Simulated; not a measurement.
# Photoemission of amorphous Ge, part 4 of 6

Wanted: XPS lines and valence band of amorphous Ge, from a random start taken through short hot and cool dynamics.

DFT, PBEsol, plane-wave PAW, scalar-relativistic; PAW set soft_1.

So far. Step 4 (Dynamics at 1210 K): Beyond half the shortest lattice vector, 5.0 Å, g(r) counts periodic images.

### 5. Dynamics at 300 K

A short run with the thermostat set to 300 K, starting from rest and too brief to equilibrate, lets it settle further; the cutoff and mesh are cut down, since only a plausible structure is wanted.

input.yaml reads:

```yaml
crystal:
  lattice:
    - [10.0434948146, 0.0, 0.0]
    - [0.0, 10.0434948146, 0.0]
    - [0.0, 0.0, 10.0434948146]
  atoms:
    - { symbol: Ge, position: [1.0246120742, 0.358439172, 0.9629122843] }
    - { symbol: Ge, position: [-0.0104978897, 0.7482919266, 0.6958784546] }
    - { symbol: Ge, position: [0.4997716283, 0.4233549135, 0.6831715706] }
    - { symbol: Ge, position: [0.643220136, 1.0019682312, 0.1356089169] }
    - { symbol: Ge, position: [0.5221548028, 0.9206540896, 0.9141825038] }
    - { symbol: Ge, position: [0.2717300447, 0.6356277756, 0.902487923] }
    - { symbol: Ge, position: [1.0592311576, 0.7398417751, 0.3449822153] }
    - { symbol: Ge, position: [0.6861265125, 0.8123390064, 0.3069570749] }
    - { symbol: Ge, position: [0.9573730809, 0.4204588287, 0.3456237035] }
    - { symbol: Ge, position: [0.5644126959, 0.3428755226, 0.9477752993] }
    - { symbol: Ge, position: [0.1444648113, 0.1591979927, 0.8179498977] }
    - { symbol: Ge, position: [0.9968150239, 0.3925234057, 0.6357068898] }
    - { symbol: Ge, position: [0.0997825302, 0.9837335728, 0.508322245] }
    - { symbol: Ge, position: [0.7400827521, 0.3517335392, 0.2648423125] }
    - { symbol: Ge, position: [0.4929037272, 0.6793741969, 0.2448116529] }
    - { symbol: Ge, position: [0.1756107299, 0.5577308023, 0.5125300981] }
    - { symbol: Ge, position: [0.644116091, -0.1049403601, 0.5409721248] }
    - { symbol: Ge, position: [0.2635445176, 0.7627145102, 0.6467808486] }
    - { symbol: Ge, position: [0.472660972, 0.1691946329, 0.2006164702] }
    - { symbol: Ge, position: [-0.2813044272, 0.4021628776, 0.5706924819] }
    - { symbol: Ge, position: [0.2743935555, 0.9759096546, 1.0010468933] }
    - { symbol: Ge, position: [0.2568468989, 0.3952677493, 0.3028965168] }
    - { symbol: Ge, position: [0.399776092, 1.1183952481, 0.7248786049] }
    - { symbol: Ge, position: [0.4995215568, 0.6944902245, 0.6758706485] }
    - { symbol: Ge, position: [-0.070779082, 1.0012522775, 1.0049291053] }
    - { symbol: Ge, position: [0.0174314521, 1.1949528179, 0.1886507781] }
    - { symbol: Ge, position: [0.7774841504, 1.1141374745, 0.574405036] }
    - { symbol: Ge, position: [0.761363552, 0.6630379188, 0.692144719] }
    - { symbol: Ge, position: [0.369267092, -0.0226587214, 0.5073242787] }
    - { symbol: Ge, position: [0.6516626102, 0.1365328786, 0.8105464391] }
    - { symbol: Ge, position: [0.243923891, 0.4065530521, 0.0236304765] }
    - { symbol: Ge, position: [0.5247915241, 0.6680507148, -0.0283329513] }
    - { symbol: Ge, position: [0.2489664831, 0.6822962119, 0.1805196288] }
    - { symbol: Ge, position: [0.26727002, 0.3185064744, 0.6158180866] }
    - { symbol: Ge, position: [0.8333404926, 1.0720677718, 0.3083585727] }
    - { symbol: Ge, position: [0.0717728292, 0.766538702, 0.9919439657] }
    - { symbol: Ge, position: [0.9512796499, 1.0254978008, 0.7129470381] }
    - { symbol: Ge, position: [0.8094159223, 0.4319117751, 1.0111916483] }
    - { symbol: Ge, position: [0.2483976788, 1.1000829234, 0.2803111522] }
    - { symbol: Ge, position: [0.8014206014, 0.7324688151, 0.9595958203] }
    - { symbol: Ge, position: [0.5060451109, 0.4342622615, 0.3432210114] }
    - { symbol: Ge, position: [0.8398150922, 0.6274816367, 0.2458068718] }
kpoints:
  mp_grid: { grid: [1, 1, 1] }
scf:
  occupations: { method: fermi_dirac, width: 0.1 }
  n_extra_bands: 27
hamiltonian:
  xc: pbesol
  pseudopotentials: { kind: paw, paw: { folder: soft_1 }, xc_functional: pbe }
output:
  forces: true
basis:
  ecutwfc: 320
md:
  timestep: 2.5
  n_steps: 264
  ensemble: nvt_langevin
  temperature: 300
  seed: 2
```

Command:

```console
dft run input.yaml --threads 8 --pin off --max-ram 23552MiB --backend cpu --events-out ev --progress --plain --runs-dir out
```

Numbers of over 12 decimals in the logs are rounded to 6 here.

Output:

```text
[...]
Crystal: 42 atoms, lattice volume = 1013.105 Å³
Basis set: ecut = 320 eV, 13205 PW (Γ), exchange–correlation on 120×120×120 points (8 copies of the dense FFT grid, shifted against one another)
Bands: 321, of which v1, the nominal top of the filled ones, is band 294 counted from 1 (293 counted from 0)
Symmetry: 1 space group operations
k-points: 1
[...]
SCF iter   1: F=—  HF=-178638.417032 eV  |F-HF|=—  |Δ(HF+E_count)|=         —  Δρ=1.94e-2  dr2=4.16e0  ethr=3.10e-3  ⟨swp⟩=6.0  Hψ=1176  notcnv=0
[...]
SCF iter   9: F=-178637.504300 eV  HF=-178637.504300 eV  |F-HF|=2.49e-8  |Δ(HF+E_count)|=   4.64e-8  Δρ=1.41e-6  dr2=3.92e-8  ethr=7.14e-12  ⟨swp⟩=3.0  Hψ=1172  notcnv=0
SCF 1 converged in 9 iterations: F = -178637.504300 eV  dr2 = 3.92e-8
[...]
md step     0: t =     0.00 fs  T =     0.0 K  F+E_penalty+E_count = -178637.50430012 eV  E_kin = 0.000000 eV  (9 SCF iters)
[...]
SCF iter   5: F=-178637.518253 eV  HF=-178637.518253 eV  |F-HF|=7.33e-9  |Δ(HF+E_count)|=   1.98e-8  Δρ=5.29e-7  dr2=8.71e-9  ethr=7.14e-12  ⟨swp⟩=4.0  Hψ=927  notcnv=0
SCF 2 converged in 5 iterations: F = -178637.518253 eV  dr2 = 8.71e-9
md step     1: t =     2.50 fs  T =    20.3 K  F+E_penalty+E_count = -178637.51825339 eV  E_kin = 0.110047 eV  (5 SCF iters)
[...]
SCF iter   6: F=-178637.555557 eV  HF=-178637.555557 eV  |F-HF|=2.27e-9  |Δ(HF+E_count)|=   6.26e-9  Δρ=4.16e-7  dr2=3.42e-9  ethr=7.14e-12  ⟨swp⟩=3.0  Hψ=917  notcnv=0
SCF 3 converged in 6 iterations: F = -178637.555557 eV  dr2 = 3.42e-9
md step     2: t =     5.00 fs  T =    44.6 K  F+E_penalty+E_count = -178637.55555727 eV  E_kin = 0.242306 eV  (6 SCF iters)
[... from here on, the SCF cycles and remarks between the steps are left out ...]
md step     3: t =     7.50 fs  T =    65.7 K  F+E_penalty+E_count = -178637.60602745 eV  E_kin = 0.356951 eV  (6 SCF iters)
md step     4: t =    10.00 fs  T =    90.2 K  F+E_penalty+E_count = -178637.67228289 eV  E_kin = 0.489794 eV  (6 SCF iters)
md step     5: t =    12.50 fs  T =   118.8 K  F+E_penalty+E_count = -178637.76109170 eV  E_kin = 0.644926 eV  (5 SCF iters)
md step     6: t =    15.00 fs  T =   141.6 K  F+E_penalty+E_count = -178637.86410775 eV  E_kin = 0.768697 eV  (5 SCF iters)
md step     7: t =    17.50 fs  T =   162.1 K  F+E_penalty+E_count = -178637.97070956 eV  E_kin = 0.879967 eV  (5 SCF iters)
md step     8: t =    20.00 fs  T =   197.0 K  F+E_penalty+E_count = -178638.07869686 eV  E_kin = 1.069611 eV  (5 SCF iters)
md step     9: t =    22.50 fs  T =   256.6 K  F+E_penalty+E_count = -178638.19387895 eV  E_kin = 1.392802 eV  (5 SCF iters)
md step    10: t =    25.00 fs  T =   272.2 K  F+E_penalty+E_count = -178638.30931078 eV  E_kin = 1.477587 eV  (6 SCF iters)
md step    11: t =    27.50 fs  T =   319.2 K  F+E_penalty+E_count = -178638.42100742 eV  E_kin = 1.732657 eV  (5 SCF iters)
md step    12: t =    30.00 fs  T =   328.3 K  F+E_penalty+E_count = -178638.52717274 eV  E_kin = 1.782530 eV  (5 SCF iters)
md step    13: t =    32.50 fs  T =   358.4 K  F+E_penalty+E_count = -178638.62209306 eV  E_kin = 1.945893 eV  (5 SCF iters)
md step    14: t =    35.00 fs  T =   362.8 K  F+E_penalty+E_count = -178638.70524354 eV  E_kin = 1.969566 eV  (5 SCF iters)
md step    15: t =    37.50 fs  T =   377.7 K  F+E_penalty+E_count = -178638.77840139 eV  E_kin = 2.050306 eV  (5 SCF iters)
md step    16: t =    40.00 fs  T =   393.9 K  F+E_penalty+E_count = -178638.84087297 eV  E_kin = 2.138260 eV  (5 SCF iters)
md step    17: t =    42.50 fs  T =   402.4 K  F+E_penalty+E_count = -178638.89284330 eV  E_kin = 2.184469 eV  (5 SCF iters)
md step    18: t =    45.00 fs  T =   389.7 K  F+E_penalty+E_count = -178638.93467054 eV  E_kin = 2.115669 eV  (5 SCF iters)
md step    19: t =    47.50 fs  T =   367.4 K  F+E_penalty+E_count = -178638.96475754 eV  E_kin = 1.994700 eV  (5 SCF iters)
md step    20: t =    50.00 fs  T =   385.1 K  F+E_penalty+E_count = -178638.98529948 eV  E_kin = 2.090832 eV  (7 SCF iters)
md step    21: t =    52.50 fs  T =   407.1 K  F+E_penalty+E_count = -178639.00151982 eV  E_kin = 2.210362 eV  (5 SCF iters)
md step    22: t =    55.00 fs  T =   417.8 K  F+E_penalty+E_count = -178639.01506905 eV  E_kin = 2.268398 eV  (5 SCF iters)
md step    23: t =    57.50 fs  T =   423.7 K  F+E_penalty+E_count = -178639.02524770 eV  E_kin = 2.300078 eV  (5 SCF iters)
md step    24: t =    60.00 fs  T =   426.3 K  F+E_penalty+E_count = -178639.03572589 eV  E_kin = 2.314213 eV  (5 SCF iters)
md step    25: t =    62.50 fs  T =   421.4 K  F+E_penalty+E_count = -178639.04651614 eV  E_kin = 2.287874 eV  (5 SCF iters)
md step    26: t =    65.00 fs  T =   429.5 K  F+E_penalty+E_count = -178639.06154194 eV  E_kin = 2.331817 eV  (5 SCF iters)
md step    27: t =    67.50 fs  T =   421.6 K  F+E_penalty+E_count = -178639.08356240 eV  E_kin = 2.288609 eV  (5 SCF iters)
md step    28: t =    70.00 fs  T =   407.5 K  F+E_penalty+E_count = -178639.10729737 eV  E_kin = 2.212431 eV  (5 SCF iters)
md step    29: t =    72.50 fs  T =   398.9 K  F+E_penalty+E_count = -178639.13340778 eV  E_kin = 2.165662 eV  (5 SCF iters)
md step    30: t =    75.00 fs  T =   400.8 K  F+E_penalty+E_count = -178639.16236898 eV  E_kin = 2.175836 eV  (7 SCF iters)
md step    31: t =    77.50 fs  T =   417.4 K  F+E_penalty+E_count = -178639.19379075 eV  E_kin = 2.266291 eV  (5 SCF iters)
md step    32: t =    80.00 fs  T =   409.9 K  F+E_penalty+E_count = -178639.22873656 eV  E_kin = 2.225209 eV  (5 SCF iters)
md step    33: t =    82.50 fs  T =   424.1 K  F+E_penalty+E_count = -178639.26382745 eV  E_kin = 2.302616 eV  (5 SCF iters)
md step    34: t =    85.00 fs  T =   423.4 K  F+E_penalty+E_count = -178639.29271943 eV  E_kin = 2.298334 eV  (5 SCF iters)
md step    35: t =    87.50 fs  T =   424.8 K  F+E_penalty+E_count = -178639.31562987 eV  E_kin = 2.306093 eV  (5 SCF iters)
md step    36: t =    90.00 fs  T =   423.2 K  F+E_penalty+E_count = -178639.33191727 eV  E_kin = 2.297703 eV  (5 SCF iters)
md step    37: t =    92.50 fs  T =   405.7 K  F+E_penalty+E_count = -178639.34176110 eV  E_kin = 2.202530 eV  (5 SCF iters)
md step    38: t =    95.00 fs  T =   407.4 K  F+E_penalty+E_count = -178639.34740237 eV  E_kin = 2.211931 eV  (5 SCF iters)
md step    39: t =    97.50 fs  T =   395.5 K  F+E_penalty+E_count = -178639.35073369 eV  E_kin = 2.146959 eV  (5 SCF iters)
[...]
md step    87: t =   217.50 fs  T =   320.7 K  F+E_penalty+E_count = -178640.06797588 eV  E_kin = 1.741269 eV  (5 SCF iters)
md step    88: t =   220.00 fs  T =   330.7 K  F+E_penalty+E_count = -178640.09339841 eV  E_kin = 1.795239 eV  (5 SCF iters)
md step    89: t =   222.50 fs  T =   343.3 K  F+E_penalty+E_count = -178640.12085539 eV  E_kin = 1.863776 eV  (5 SCF iters)
md step    90: t =   225.00 fs  T =   327.4 K  F+E_penalty+E_count = -178640.15110057 eV  E_kin = 1.777168 eV  (7 SCF iters)
md step    91: t =   227.50 fs  T =   326.5 K  F+E_penalty+E_count = -178640.18327671 eV  E_kin = 1.772278 eV  (5 SCF iters)
md step    92: t =   230.00 fs  T =   298.2 K  F+E_penalty+E_count = -178640.21401907 eV  E_kin = 1.619140 eV  (5 SCF iters)
md step    93: t =   232.50 fs  T =   326.8 K  F+E_penalty+E_count = -178640.24391397 eV  E_kin = 1.774365 eV  (5 SCF iters)
md step    94: t =   235.00 fs  T =   333.6 K  F+E_penalty+E_count = -178640.27460651 eV  E_kin = 1.811019 eV  (5 SCF iters)
md step    95: t =   237.50 fs  T =   335.9 K  F+E_penalty+E_count = -178640.30406793 eV  E_kin = 1.823360 eV  (5 SCF iters)
md step    96: t =   240.00 fs  T =   339.8 K  F+E_penalty+E_count = -178640.33254633 eV  E_kin = 1.844545 eV  (5 SCF iters)
md step    97: t =   242.50 fs  T =   334.4 K  F+E_penalty+E_count = -178640.36391104 eV  E_kin = 1.815469 eV  (5 SCF iters)
SCF iter   1: F=—  HF=-178640.397948 eV  |F-HF|=—  |Δ(HF+E_count)|=         —  Δρ=6.13e-5  dr2=2.58e-5  ethr=5.03e-8  ⟨swp⟩=4.0  Hψ=1087  notcnv=0
[...]
SCF iter   5: F=-178640.397903 eV  HF=-178640.397903 eV  |F-HF|=7.77e-9  |Δ(HF+E_count)|=   3.04e-8  Δρ=5.38e-7  dr2=9.13e-9  ethr=7.14e-12  ⟨swp⟩=4.0  Hψ=942  notcnv=0
SCF 99 converged in 5 iterations: F = -178640.397903 eV  dr2 = 9.13e-9
md step    98: t =   245.00 fs  T =   340.4 K  F+E_penalty+E_count = -178640.39790293 eV  E_kin = 1.847759 eV  (5 SCF iters)
SCF iter   1: F=—  HF=-178640.430825 eV  |F-HF|=—  |Δ(HF+E_count)|=         —  Δρ=6.51e-5  dr2=2.56e-5  ethr=4.39e-8  ⟨swp⟩=3.0  Hψ=1016  notcnv=0
[...]
SCF iter   5: F=-178640.430772 eV  HF=-178640.430772 eV  |F-HF|=4.07e-9  |Δ(HF+E_count)|=   2.00e-8  Δρ=4.33e-7  dr2=5.08e-9  ethr=7.14e-12  ⟨swp⟩=4.0  Hψ=917  notcnv=0
SCF 100 converged in 5 iterat
```

Run time: 11 min. Hardware: 8 threads of Arm Neoverse V1, shared host; peak memory 1.1 GiB; 77 min of CPU time.

Rows from the run:

```csv
time (fs),T (K),potential (meV/atom)
0.0,0,0.0
45.0,390,-34.1
87.5,425,-43.1
132.5,338,-42.4
175.0,352,-53.3
220.0,331,-61.6
265.0,339,-74.9
307.5,331,-80.1
352.5,300,-91.9
395.0,307,-95.0
440.0,316,-93.4
485.0,333,-99.9
527.5,328,-94.7
572.5,322,-98.7
615.0,340,-108.5
660.0,293,-110.0
```

Mean square displacement at the end: Ge 0.54 Å².

From the last frames. Table of pair distribution g(r), Ge–Ge by r; read off at these points:

r (Å), pair distribution g(r), Ge–Ge and a bar:
```
     0.04       0.00 
     0.26       0.00 
     0.41       0.00 
     0.64       0.00 
     0.86       0.00 
     1.09       0.00 
     1.24       0.00 
     1.46       0.00 
     1.69       0.00 
     1.91       0.00 
     2.06       0.00 
     2.29       0.00 
     2.51       1.67 #####################
     2.66       2.32 ##############################
     2.81       2.35 ##############################
     2.89       1.10 ##############
     2.96       1.53 ####################
     3.11       1.15 ###############
     3.34       0.97 ############
     3.49       0.46 ######
     3.71       0.95 ############
     3.79       1.28 ################
     3.94       0.41 #####
     4.01       1.25 ################
     4.09       1.20 ###############
     4.31       1.18 ###############
     4.46       1.36 #################
     4.54       0.99 #############
     4.76       1.16 ###############
     4.91       1.12 ##############
     5.14       0.88 ###########
     5.36       1.01 #############
     5.59       1.10 ##############
     5.74       0.82 ##########
     5.96       1.14 ##############
```

Beyond half the shortest lattice vector, 5.0 Å, g(r) counts periodic images.

This step gave:

| Quantity | Value |
| --- | --- |
| free energy | -178642.1227 eV |
| energy at zero smearing | -178642.0233 eV |
| smearing term TS | 0.1987 eV |
| Fermi energy | 7.567 eV |
| gap by band count | 0.3872 eV |

### 6. Relaxation

The quenched cell is relaxed to a local minimum.

input.yaml reads:

```yaml
crystal:
  lattice:
    - [10.0434948146, 0.0, 0.0]
    - [0.0, 10.0434948146, 0.0]
    - [0.0, 0.0, 10.0434948146]
  atoms:
    - { symbol: Ge, position: [1.0761301401, 0.3586618808, 0.9153894872] }
    - { symbol: Ge, position: [-0.0291372771, 0.7543434474, 0.673316689] }
    - { symbol: Ge, position: [0.4435599384, 0.4327742602, 0.6638952354] }
    - { symbol: Ge, position: [0.675821474, 1.0086515709, 0.0711977728] }
    - { symbol: Ge, position: [0.4589200783, 0.9828460718, 0.9542391011] }
    - { symbol: Ge, position: [0.2895547295, 0.6300607693, 0.9508434584] }
    - { symbol: Ge, position: [1.0114729574, 0.7983665868, 0.363182479] }
    - { symbol: Ge, position: [0.5985659469, 0.7611666635, 0.346638828] }
    - { symbol: Ge, position: [0.9864174484, 0.3872206278, 0.366581677] }
    - { symbol: Ge, position: [0.5350487156, 0.399165259, 0.9428757049] }
    - { symbol: Ge, position: [0.1565538123, 0.1775955275, 0.7654696619] }
    - { symbol: Ge, position: [0.8982672098, 0.4340828177, 0.6322989166] }
    - { symbol: Ge, position: [0.089282483, 1.0178148413, 0.5056370286] }
    - { symbol: Ge, position: [0.7849658939, 0.4179236553, 0.2101550923] }
    - { symbol: Ge, position: [0.4377636542, 0.6190297012, 0.2431467619] }
    - { symbol: Ge, position: [0.2202993866, 0.6028521724, 0.4352360792] }
    - { symbol: Ge, position: [0.5770840431, -0.0963352937, 0.5436060394] }
    - { symbol: Ge, position: [0.2402677294, 0.7238990005, 0.6837931404] }
    - { symbol: Ge, position: [0.528429583, 0.0843662234, 0.2871990508] }
    - { symbol: Ge, position: [-0.3301633055, 0.3848094315, 0.5530257189] }
    - { symbol: Ge, position: [0.2149477529, 1.0247251824, 1.0100616362] }
    - { symbol: Ge, position: [0.2546137244, 0.3477477231, 0.2983681752] }
    - { symbol: Ge, position: [0.434442609, 1.1742736451, 0.757767113] }
    - { symbol: Ge, position: [0.4953520931, 0.7008852264, 0.7136243138] }
    - { symbol: Ge, position: [-0.0783096601, 1.0194039104, 0.9855379628] }
    - { symbol: Ge, position: [0.0190595077, 1.1701677334, 0.2360066731] }
    - { symbol: Ge, position: [0.7042764504, 1.1063692006, 0.6097589492] }
    - { symbol: Ge, position: [0.7483364035, 0.6612440718, 0.638571001] }
    - { symbol: Ge, position: [0.3308584045, -0.0195648732, 0.5988239533] }
    - { symbol: Ge, position: [0.6815216261, 0.1960570655, 0.883807636] }
    - { symbol: Ge, position: [0.2949601681, 0.3738365368, 0.0402504353] }
    - { symbol: Ge, position: [0.5591212528, 0.7307403908, -0.0300403167] }
    - { symbol: Ge, position: [0.2417315501, 0.7881829393, 0.2283365698] }
    - { symbol: Ge, position: [0.1882638942, 0.3963462232, 0.6132676939] }
    - { symbol: Ge, position: [0.8229564305, 1.0415864601, 0.3378457252] }
    - { symbol: Ge, position: [0.0882157643, 0.7694029641, 0.9787689082] }
    - { symbol: Ge, position: [0.9157493732, 1.0238214358, 0.7199871862] }
    - { symbol: Ge, position: [0.8418490019, 0.430270779, 0.9541038834] }
    - { symbol: Ge, position: [0.2721956557, 1.055775382, 0.2806483536] }
    - { symbol: Ge, position: [0.8387759147, 0.6943139588, 0.95234699] }
    - { symbol: Ge, position: [0.5610720924, 0.3577722597, 0.3117166306] }
    - { symbol: Ge, position: [0.8309523076, 0.6730129747, 0.2301013495] }
kpoints:
  mp_grid: { grid: [2, 2, 2] }
scf:
  occupations: { method: fermi_dirac, width: 0.03 }
  n_extra_bands: 29
hamiltonian:
  xc: pbesol
  pseudopotentials: { kind: paw, paw: { folder: soft_1 }, xc_functional: pbe }
output:
  forces: true
relax:
  f_tol: 0.05
  max_steps: 60
```

Output:

```text
[...]
Crystal: 42 atoms, lattice volume = 1013.105 Å³
Basis set: ecut = 420 eV, 19837 PW (Γ), exchange–correlation on 144×144×144 points (8 copies of the dense FFT grid, shifted against one another)
Bands: 323, of which v1, the nominal top of the filled ones, is band 294 counted from 1 (293 counted from 0)
Symmetry: 1 space group operations
[...]
k-points: 8
[...]
- { symbol: Ge, position: [0.477868, 0.960795, 0.978757] }
    - { symbol: Ge, position: [0.298312, 0.653900, 0.929713] }
    - { symbol: Ge, position: [1.037412, 0.717703, 0.392079] }
    - { symbol: Ge, position: [0.634456, 0.740394, 0.384409] }
[...]
- { symbol: Ge, position: [0.227361, 1.086979, 0.221081] }
    - { symbol: Ge, position: [0.875785, 0.691482, 0.975861] }
    - { symbol: Ge, position: [0.535761, 0.352465, 0.330606] }
    - { symbol: Ge, position: [0.835917, 0.703437, 0.232761] }
[key lines of the parts left out:]
SCF converged after 6 iterations
Free energy (F): -178636.729215 eV
Fermi energy:    7.400011 eV
```

It took 13 min on 8 threads; peak memory 11 GiB; 1.7 h of CPU time.

Relaxation path (22 of 29):

```csv
step,energy less that of the first step (eV),largest force component (eV/Å)
1,0.0000,1.3647
2,-1.4755,0.4366
4,-3.1053,0.3114
5,-3.5205,0.3274
6,-3.7961,0.2456
8,-4.4156,0.3600
9,-4.6599,0.2417
10,-4.9392,0.3273
12,-5.5835,0.4006
13,-5.8890,0.5059
14,-6.1038,0.3902
16,-6.4947,0.1679
17,-6.7003,0.1818
18,-6.8377,0.2001
20,-7.0711,0.2194
21,-7.1800,0.1871
22,-7.3050,0.3364
24,-7.6604,0.5424
25,-7.8188,0.2851
26,-7.9710,0.2440
28,-8.0618,0.0728
29,-8.0677,0.0327
```

The atoms that moved most (Å):

```csv
atom,dx,dy,dz,length
Ge30,0.323,1.244,1.266,1.804
Ge35,0.328,-0.746,-1.508,1.714
Ge22,0.758,1.231,-0.436,1.510
Ge16,-0.849,-1.162,-0.269,1.464
Ge29,0.677,-1.097,0.394,1.348
Ge26,-0.147,-0.510,1.058,1.184
Ge38,0.415,0.048,-1.017,1.100
Ge17,-0.232,0.593,-0.885,1.090
```

This step gave:

```
free energy             : -178636.7292 eV
energy at zero smearing : -178636.7207 eV
smearing term TS        : 0.01703 eV
Fermi energy            : 7.400 eV
```

The relaxation ends 192 meV an atom lower, with a largest force component of 0.033 eV/Å.

(Part 4 of 6 ends here.)

[Logs are printed without paths, hosts, clocks, repeated set-up lines and the standing remarks that a program may print on its own settings, such as how far it seeks lower states.]

[Hosts, paths, dates, database ids (printed as entryN), source tags and the programs' standing remarks are cut or masked in the printed files.]

[Maps of the electrostatic potential energy from the program leave out the sawtooth potential of an applied field or a dipole correction, so their vacuum need not be flat; work functions include it.]
